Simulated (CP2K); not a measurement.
# Core excitations of hexafluoropropene, part 2 of 2

Wanted: line positions and strengths at the C K edge of hexafluoropropene.

CP2K 2026.2; core excitations of hexafluoropropene by linear-response TDDFT with core-valence separation.

So far. Step 2 (Geometry): The optimisation converged. Bond lengths (Å): F1–C2 1.324, C2–F3 1.323, C2–C4 1.339, C4–F5 1.357, C4–C6 1.498, C6–F7 1.369, C6–F8 1.365, C6–F9 1.370.

### 4. GW2X correction, C K edge

Level of this step: core excitations by linear-response TDDFT with core-valence separation, all-electron GAPW, PBEh(45%), GW2X correction of the core level (CP2K).

Changed: GW2X switched on. The orbitals of the earlier run with this functional and basis are copied in, so most of the SCF is skipped.

Input file run.inp:

```
&GLOBAL
  PROJECT mol
  RUN_TYPE ENERGY
  PRINT_LEVEL LOW
  PREFERRED_DIAG_LIBRARY SCALAPACK
&END GLOBAL
&FORCE_EVAL
  &DFT
    BASIS_SET_FILE_NAME EMSL_BASIS_SETS
    POTENTIAL_FILE_NAME POTENTIAL
    AUTO_BASIS RI_XAS MEDIUM
    CHARGE 0
    &MGRID
      CUTOFF 300
      REL_CUTOFF 50
      NGRIDS 5
    &END MGRID
    &QS
      METHOD GAPW
    &END QS
    &POISSON
      PERIODIC NONE
      PSOLVER WAVELET
    &END POISSON
    &SCF
      SCF_GUESS RESTART
      EPS_SCF 1.0E-07
      MAX_SCF 60
    &END SCF
    &XC
      &XC_FUNCTIONAL
        &HYB_GGA_XC_PBEH
          _BETA 0.45
        &END HYB_GGA_XC_PBEH
      &END XC_FUNCTIONAL
      &HF
        FRACTION 0.45
        &MEMORY
          MAX_MEMORY 6000
        &END MEMORY
      &END HF
    &END XC
    &XAS_TDP
      &DONOR_STATES
        DEFINE_EXCITED BY_INDEX
        ATOM_LIST 2 4 6
        STATE_TYPES 1s 1s 1s
        N_SEARCH 9
        LOCALIZE
      &END DONOR_STATES
      TAMM_DANCOFF T
      N_EXCITED 30
      GRID C 150 200
      &KERNEL
        RI_REGION 3
        &XC_FUNCTIONAL
          &HYB_GGA_XC_PBEH
            _BETA 0.45
          &END HYB_GGA_XC_PBEH
        &END XC_FUNCTIONAL
        &EXACT_EXCHANGE
          FRACTION 0.45
        &END EXACT_EXCHANGE
      &END KERNEL
      &GW2X
      &END GW2X
    &END XAS_TDP
    &LOCALIZE
    &END LOCALIZE
  &END DFT
  &SUBSYS
    &CELL
      ABC 13 13 13
      PERIODIC NONE
    &END CELL
    &TOPOLOGY
      &CENTER_COORDINATES
      &END CENTER_COORDINATES
    &END TOPOLOGY
    &COORD
      F     2.472052   -0.269989    0.749948
      C     1.354939    0.244876    0.260283
      F     1.528490    1.477618   -0.188018
      C     0.198342   -0.428471    0.237376
      F     0.155507   -1.686335    0.745932
      C    -1.104219    0.059223   -0.317856
      F    -2.065961    0.087990    0.655658
      F    -1.003960    1.312757   -0.847854
      F    -1.535189   -0.797668   -1.295470
    &END COORD
    &KIND F
      BASIS_SET aug-cc-pVDZ
      POTENTIAL ALL
    &END KIND
    &KIND C
      BASIS_SET aug-cc-pVDZ
      POTENTIAL ALL
    &END KIND
  &END SUBSYS
&END FORCE_EVAL
```

Started as:

```console
> OMP_NUM_THREADS=2 cp2k.psmp -i run.inp -o run.out
```

Numbers of over 12 decimals in the logs are rounded to 6 here.

The log of the run:

```text
 [... SCF ...]
 Total energy:                                              -712.733293
 [...]
  # Start of calculations for donor state of type 1s for atom   4 of kind C
    The following localized MO(s) have been associated with the donor state(s)
    based on the overlap with the components of a minimal STO basis:
                                             Spin   MO index     overlap(sum)
                                                1          9          0.99205
    The next best overlap for spin 1 is 0.00000 for MO with index    1
    Mulliken population analysis retricted to the associated MO(s) yields:
                                                  Spin  MO index     charge
                                                     1         9      0.992
    - GW2X correction for donor MO with spin  1 and MO index    9:
                             iteration                convergence (eV)
                                     1                       11.333589
                                     2                        1.562078
                                     3                        0.013078
                                     4                        0.000001
      Final GW2X shift for this donor MO (eV):   6.177406
    Calculations done:
    First singlet XAS excitation energy (eV):                290.268543
    Ionization potentials for XPS (GW2X):                    296.233411
  # Start of calculations for donor state of type 1s for atom   6 of kind C
    The following localized MO(s) have been associated with the donor state(s)
    based on the overlap with the components of a minimal STO basis:
                                             Spin   MO index     overlap(sum)
                                                1          7          0.99590
    The next best overlap for spin 1 is 0.00000 for MO with index    1
    Mulliken population analysis retricted to the associated MO(s) yields:
                                                  Spin  MO index     charge
                                                     1         7      0.996
    - GW2X correction for donor MO with spin  1 and MO index    7:
                             iteration                convergence (eV)
[...]
Final GW2X shift for this donor MO (eV):   6.931667
    Calculations done:
    First singlet XAS excitation energy (eV):                296.503858
    Ionization potentials for XPS (GW2X):                    301.186762
  # Computing the RI 3-center Exchange integrals for batch    2(/   2) of 1 atoms of kind: C
  # Start of calculations for donor state of type 1s for atom   2 of kind C
    The following localized MO(s) have been associated with the donor state(s)
    based on the overlap with the components of a minimal STO basis:
                                             Spin   MO index     overlap(sum)
                                                1          8          0.99652
    The next best overlap for spin 1 is 0.00000 for MO with index    1
    Mulliken population analysis retricted to the associated MO(s) yields:
                                                  Spin  MO index     charge
                                                     1         8      0.997
    - GW2X correction for donor MO with spin  1 and MO index    8:
                             iteration                convergence (eV)
[...]
3                        0.013653
                                     4                        0.000001
      Final GW2X shift for this donor MO (eV):   6.449266
    Calculations done:
    First singlet XAS excitation energy (eV):                292.026874
    Ionization potentials for XPS (GW2X):                    298.816791
  !===========================================================================!
  !     End of TDDFPT driven X-rays absorption spectroscopy calculations      !
  !===========================================================================!
 ENERGY| Total FORCE_EVAL ( QS ) energy [hartree]           -710.237167
```

Elapsed: 39 s, on 2 threads of Arm Neoverse V1, shared host; peak memory 2.4 GiB; 69 s of CPU time.

The closing ENERGY line (-710.237 Ha) differs from the SCF total energy (-712.733 Ha); it is printed after the GW2X step and isn't used here.

Against PBEh(45%) in aug-cc-pVDZ, the leading lines move by +6.45 eV (C2, to 292.03), +6.18 eV (C4, to 290.27) and +6.93 eV (C6, to 296.50).

| atom | GW2X shift (eV) | core ionisation energy (eV) | leading line (eV) | term value (eV) |
| --- | --- | --- | --- | --- |
| C2 | 6.45 | 298.82 | 292.03 | 6.79 |
| C4 | 6.18 | 296.23 | 290.27 | 5.96 |
| C6 | 6.93 | 301.19 | 296.50 | 4.69 |

### 5. Another basis, C K edge

Changed: basis from aug-cc-pVDZ to 6-31G*.

Input file run.inp:

```
&GLOBAL
  PROJECT mol
  RUN_TYPE ENERGY
  PRINT_LEVEL LOW
  PREFERRED_DIAG_LIBRARY SCALAPACK
&END GLOBAL
&FORCE_EVAL
  &DFT
    BASIS_SET_FILE_NAME EMSL_BASIS_SETS
    POTENTIAL_FILE_NAME POTENTIAL
    AUTO_BASIS RI_XAS MEDIUM
    CHARGE 0
    &MGRID
      CUTOFF 300
      REL_CUTOFF 50
      NGRIDS 5
    &END MGRID
    &QS
      METHOD GAPW
    &END QS
    &POISSON
      PERIODIC NONE
      PSOLVER WAVELET
    &END POISSON
    &SCF
      SCF_GUESS ATOMIC
      EPS_SCF 1.0E-07
      MAX_SCF 60
    &END SCF
    &XC
      &XC_FUNCTIONAL
        &HYB_GGA_XC_PBEH
          _BETA 0.45
        &END HYB_GGA_XC_PBEH
      &END XC_FUNCTIONAL
      &HF
        FRACTION 0.45
        &MEMORY
          MAX_MEMORY 6000
        &END MEMORY
      &END HF
    &END XC
    &XAS_TDP
      &DONOR_STATES
        DEFINE_EXCITED BY_INDEX
        ATOM_LIST 2 4 6
        STATE_TYPES 1s 1s 1s
        N_SEARCH 9
        LOCALIZE
      &END DONOR_STATES
      TAMM_DANCOFF T
      N_EXCITED 30
      GRID C 150 200
      &KERNEL
        RI_REGION 3
        &XC_FUNCTIONAL
          &HYB_GGA_XC_PBEH
            _BETA 0.45
          &END HYB_GGA_XC_PBEH
        &END XC_FUNCTIONAL
        &EXACT_EXCHANGE
          FRACTION 0.45
        &END EXACT_EXCHANGE
      &END KERNEL
    &END XAS_TDP
    &LOCALIZE
    &END LOCALIZE
  &END DFT
  &SUBSYS
    &CELL
      ABC 13 13 13
      PERIODIC NONE
    &END CELL
    &TOPOLOGY
      &CENTER_COORDINATES
      &END CENTER_COORDINATES
    &END TOPOLOGY
    &COORD
      F     2.472052   -0.269989    0.749948
      C     1.354939    0.244876    0.260283
      F     1.528490    1.477618   -0.188018
      C     0.198342   -0.428471    0.237376
      F     0.155507   -1.686335    0.745932
      C    -1.104219    0.059223   -0.317856
      F    -2.065961    0.087990    0.655658
      F    -1.003960    1.312757   -0.847854
      F    -1.535189   -0.797668   -1.295470
    &END COORD
    &KIND F
      BASIS_SET 6-31G*
      POTENTIAL ALL
    &END KIND
    &KIND C
      BASIS_SET 6-31G*
      POTENTIAL ALL
    &END KIND
  &END SUBSYS
&END FORCE_EVAL
```

The log of the run:

```text
 [... SCF ...]
 Total energy:                                              -712.627490
 [...]
  # Start of calculations for donor state of type 1s for atom   4 of kind C
    The following localized MO(s) have been associated with the donor state(s)
    based on the overlap with the components of a minimal STO basis:
                                             Spin   MO index     overlap(sum)
                                                1          9          0.99850
[...]
Mulliken population analysis retricted to the associated MO(s) yields:
                                                  Spin  MO index     charge
                                                     1         8      1.000
    Calculations done:
    First singlet XAS excitation energy (eV):                285.596484
  !===========================================================================!
  !     End of TDDFPT driven X-rays absorption spectroscopy calculations      !
  !===========================================================================!
 ENERGY| Total FORCE_EVAL ( QS ) energy [hartree]           -712.627490
```

It took 42 s on 2 threads; peak memory 1.3 GiB.

Against PBEh(45%) in aug-cc-pVDZ, the leading lines move by +0.02 eV (C2, to 285.60), -0.08 eV (C4, to 284.01) and +0.06 eV (C6, to 289.63). The next line of C2 over the strength cut lies 2.58 eV higher, against 2.46.

```csv
atom,energy (eV),states,"strength, one atom"
C2 (bonded to C and 2 F),285.60,1,0.0707
,288.18,1,0.0533
,290.04,1,0.0310
,293.32,1,0.0227
C4 (bonded to 2 C and F),284.01,1,0.0481
,285.45,1,0.0414
,289.75,1,0.0311
,291.38,1,0.0159
C6 (bonded to C and 3 F),289.63,1,0.0515
,289.94,1,0.0741
,292.43,1,0.0832
,293.13,1,0.0558
```

### 6. Scalar relativity, C K edge

Changed: relativity from none to ZORA.

Input file run.inp:

```
&GLOBAL
  PROJECT mol
  RUN_TYPE ENERGY
  PRINT_LEVEL LOW
  PREFERRED_DIAG_LIBRARY SCALAPACK
&END GLOBAL
&FORCE_EVAL
  &DFT
    BASIS_SET_FILE_NAME EMSL_BASIS_SETS
    POTENTIAL_FILE_NAME POTENTIAL
    AUTO_BASIS RI_XAS MEDIUM
    CHARGE 0
    &MGRID
      CUTOFF 300
      REL_CUTOFF 50
      NGRIDS 5
    &END MGRID
    &QS
      METHOD GAPW
    &END QS
    &POISSON
      PERIODIC NONE
      PSOLVER WAVELET
    &END POISSON
    &SCF
      SCF_GUESS ATOMIC
      EPS_SCF 1.0E-07
      MAX_SCF 60
    &END SCF
    &RELATIVISTIC
      METHOD ZORA
      ZORA_TYPE MP
      TRANSFORMATION ATOM
    &END RELATIVISTIC
    &XC
      &XC_FUNCTIONAL
        &HYB_GGA_XC_PBEH
          _BETA 0.45
        &END HYB_GGA_XC_PBEH
      &END XC_FUNCTIONAL
      &HF
        FRACTION 0.45
        &MEMORY
          MAX_MEMORY 6000
        &END MEMORY
      &END HF
    &END XC
    &XAS_TDP
      &DONOR_STATES
        DEFINE_EXCITED BY_INDEX
        ATOM_LIST 2 4 6
        STATE_TYPES 1s 1s 1s
        N_SEARCH 9
        LOCALIZE
      &END DONOR_STATES
      TAMM_DANCOFF T
      N_EXCITED 30
      GRID C 150 200
      &KERNEL
        RI_REGION 3
        &XC_FUNCTIONAL
          &HYB_GGA_XC_PBEH
            _BETA 0.45
          &END HYB_GGA_XC_PBEH
        &END XC_FUNCTIONAL
        &EXACT_EXCHANGE
          FRACTION 0.45
        &END EXACT_EXCHANGE
      &END KERNEL
    &END XAS_TDP
    &LOCALIZE
    &END LOCALIZE
  &END DFT
  &SUBSYS
    &CELL
      ABC 13 13 13
      PERIODIC NONE
    &END CELL
    &TOPOLOGY
      &CENTER_COORDINATES
      &END CENTER_COORDINATES
    &END TOPOLOGY
    &COORD
      F     2.472052   -0.269989    0.749948
      C     1.354939    0.244876    0.260283
      F     1.528490    1.477618   -0.188018
      C     0.198342   -0.428471    0.237376
      F     0.155507   -1.686335    0.745932
      C    -1.104219    0.059223   -0.317856
      F    -2.065961    0.087990    0.655658
      F    -1.003960    1.312757   -0.847854
      F    -1.535189   -0.797668   -1.295470
    &END COORD
    &KIND F
      BASIS_SET aug-cc-pVDZ
      POTENTIAL ALL
    &END KIND
    &KIND C
      BASIS_SET aug-cc-pVDZ
      POTENTIAL ALL
    &END KIND
  &END SUBSYS
&END FORCE_EVAL
```

The log of the run:

```text
 [... SCF ...]
 Total energy:                                              -713.489401
 [...]
  # Start of calculations for donor state of type 1s for atom   4 of kind C
    The following localized MO(s) have been associated with the donor state(s)
    based on the overlap with the components of a minimal STO basis:
                                             Spin   MO index     overlap(sum)
                                                1          9          0.98119
[...]
Mulliken population analysis retricted to the associated MO(s) yields:
                                                  Spin  MO index     charge
                                                     1         8      0.987
    Calculations done:
    First singlet XAS excitation energy (eV):                285.896413
  !===========================================================================!
  !     End of TDDFPT driven X-rays absorption spectroscopy calculations      !
  !===========================================================================!
 ENERGY| Total FORCE_EVAL ( QS ) energy [hartree]           -713.489401
```

Run time: 89 s. Hardware: 2 threads; peak memory 2.2 GiB.

Against PBEh(45%) in aug-cc-pVDZ, the leading lines move by +0.32 eV (C2, to 285.90), +0.31 eV (C4, to 284.40) and +0.30 eV (C6, to 289.87).

### 7. A changed run, C K edge

In this try the input is made faulty on purpose, to show what that does.

Input file run.inp:

```
&GLOBAL
  PROJECT mol
  RUN_TYPE ENERGY
  PRINT_LEVEL LOW
  PREFERRED_DIAG_LIBRARY SCALAPACK
&END GLOBAL
&FORCE_EVAL
  &DFT
    BASIS_SET_FILE_NAME EMSL_BASIS_SETS
    POTENTIAL_FILE_NAME POTENTIAL
    AUTO_BASIS RI_XAS MEDIUM
    CHARGE 0
    &MGRID
      CUTOFF 300
      REL_CUTOFF 50
      NGRIDS 5
    &END MGRID
    &QS
      METHOD GAPW
    &END QS
    &POISSON
      PERIODIC NONE
      PSOLVER WAVELET
    &END POISSON
    &SCF
      SCF_GUESS ATOMIC
      EPS_SCF 1.0E-07
      MAX_SCF 60
    &END SCF
    &XC
      &XC_FUNCTIONAL
        &HYB_GGA_XC_PBEH
          _BETA 0.45
        &END HYB_GGA_XC_PBEH
      &END XC_FUNCTIONAL
      &HF
        FRACTION 0.45
        &MEMORY
          MAX_MEMORY 6000
        &END MEMORY
      &END HF
    &END XC
    &XAS_TDP
      &DONOR_STATES
        DEFINE_EXCITED BY_INDEX
        ATOM_LIST 2 4 6
        STATE_TYPES 1s 1s 1s
        N_SEARCH 9
        LOCALIZE
      &END DONOR_STATES
      TAMM_DANCOFF T
      N_EXCITED 30
      GRID C 150 200
      &KERNEL
        RI_REGION 3
        &XC_FUNCTIONAL
          &HYB_GGA_XC_PBEH
            _BETA 0.45
          &END HYB_GGA_XC_PBEH
        &END XC_FUNCTIONAL
        &EXACT_EXCHANGE
          FRACTION 0.45
        &END EXACT_EXCHANGE
      &END KERNEL
    &END XAS_TDP
    &LOCALIZE
    &END LOCALIZE
  &END DFT
  &SUBSYS
    &CELL
      ABC 13 13 13
      PERIODIC NONE
    &END CELL
    &TOPOLOGY
      &CENTER_COORDINATES
      &END CENTER_COORDINATES
    &END TOPOLOGY
    &COORD
      F     2.472052   -0.269989    0.749948
      C     1.354939    0.244876    0.260283
      F     1.528490    1.477618   -0.188018
      C     0.198342   -0.428471    0.237376
      F     0.155507   -1.686335    0.745932
      C    -1.104219    0.059223   -0.317856
      F    -2.065961    0.087990    0.655658
      F    -1.003960    1.312757   -0.847854
      F    -1.535189   -0.797668   -1.295470
    &END COORD
    &KIND F
      BASIS_SET 3-21G*
      POTENTIAL ALL
    &END KIND
    &KIND C
      BASIS_SET 3-21G*
      POTENTIAL ALL
    &END KIND
  &END SUBSYS
&END FORCE_EVAL
```

The log of the run:

```text
 [... SCF ...]
 Total energy:                                              -708.781677
 [...]
  # Start of calculations for donor state of type 1s for atom   4 of kind C
    The following localized MO(s) have been associated with the donor state(s)
    based on the overlap with the components of a minimal STO basis:
                                             Spin   MO index     overlap(sum)
                                                1          9          0.99167
[...]
Mulliken population analysis retricted to the associated MO(s) yields:
                                                  Spin  MO index     charge
                                                     1         8      0.995
    Calculations done:
    First singlet XAS excitation energy (eV):                284.129031
  !===========================================================================!
  !     End of TDDFPT driven X-rays absorption spectroscopy calculations      !
  !===========================================================================!
 ENERGY| Total FORCE_EVAL ( QS ) energy [hartree]           -708.781677
```

Wall time 32 s (2 threads); peak memory 1.1 GiB; 48 s of CPU time.

The input has a fault: the basis is far too small. Against PBEh(45%) in aug-cc-pVDZ, the leading lines move by -1.45 eV (C2, to 284.13), -1.48 eV (C4, to 282.61) and -1.34 eV (C6, to 288.23); the strength of C2's goes from 0.0707 to 0.0676. The next line of C2 over the strength cut lies 2.96 eV higher, against 2.46.

```csv
atom,energy (eV),states,"strength, one atom"
C2 (bonded to C and 2 F),284.13,1,0.0676
,287.09,1,0.0532
,288.96,1,0.0284
,292.07,1,0.0210
C4 (bonded to 2 C and F),282.61,1,0.0465
,284.45,1,0.0397
,288.62,1,0.0309
,290.40,1,0.0143
C6 (bonded to C and 3 F),288.23,1,0.0455
,288.62,1,0.0724
,291.07,1,0.0827
,291.56,1,0.0584
```

### 8. The C K edge level by level

| level | exact exchange (%) | C2 (eV) | C4 (eV) | C6 (eV) |
| --- | --- | --- | --- | --- |
| PBEh(45%) | 45 | 285.58 | 284.09 | 289.57 |
| PBEh(45%) + GW2X | 45 | 292.03 | 290.27 | 296.50 |

Leading lines.

### 9. Outcome

| Quantity | Value |
| --- | --- |
| C 1s ionisation energy, PBEh(45%) + GW2X | C2 298.82, C4 296.23 and C6 301.19 eV |
| C K edge, leading lines, PBEh(45%) + GW2X | C2 292.03 eV, C4 290.27 eV and C6 296.50 eV |

ZORA raises the C K line by 0.32 eV in this basis. At PBEh(45%) + GW2X the leading lines run from C4 (bonded to 2 C and F) to C6 (bonded to C and 3 F) over 6.23 eV. Lines are vertical, at one geometry, with no vibrational structure. GW2X ionisation energies and lines can be off by 1 to 2 eV either way, and a good line position may hide errors that cancel. These values hold no scalar relativity, about 0.1 eV for C 1s. Rydberg lines, and the discretised continuum above threshold, depend on the basis and the box.

[Banner, clock and machine lines of the logs are left out without a mark of their own.]

[Logs are printed without paths, hosts, clocks, repeated set-up lines and the standing remarks that a program may print on its own settings, such as how far it seeks lower states.]

[Hosts, paths, dates, database ids (printed as entryN), source tags and the programs' standing remarks are cut or masked in the printed files.]
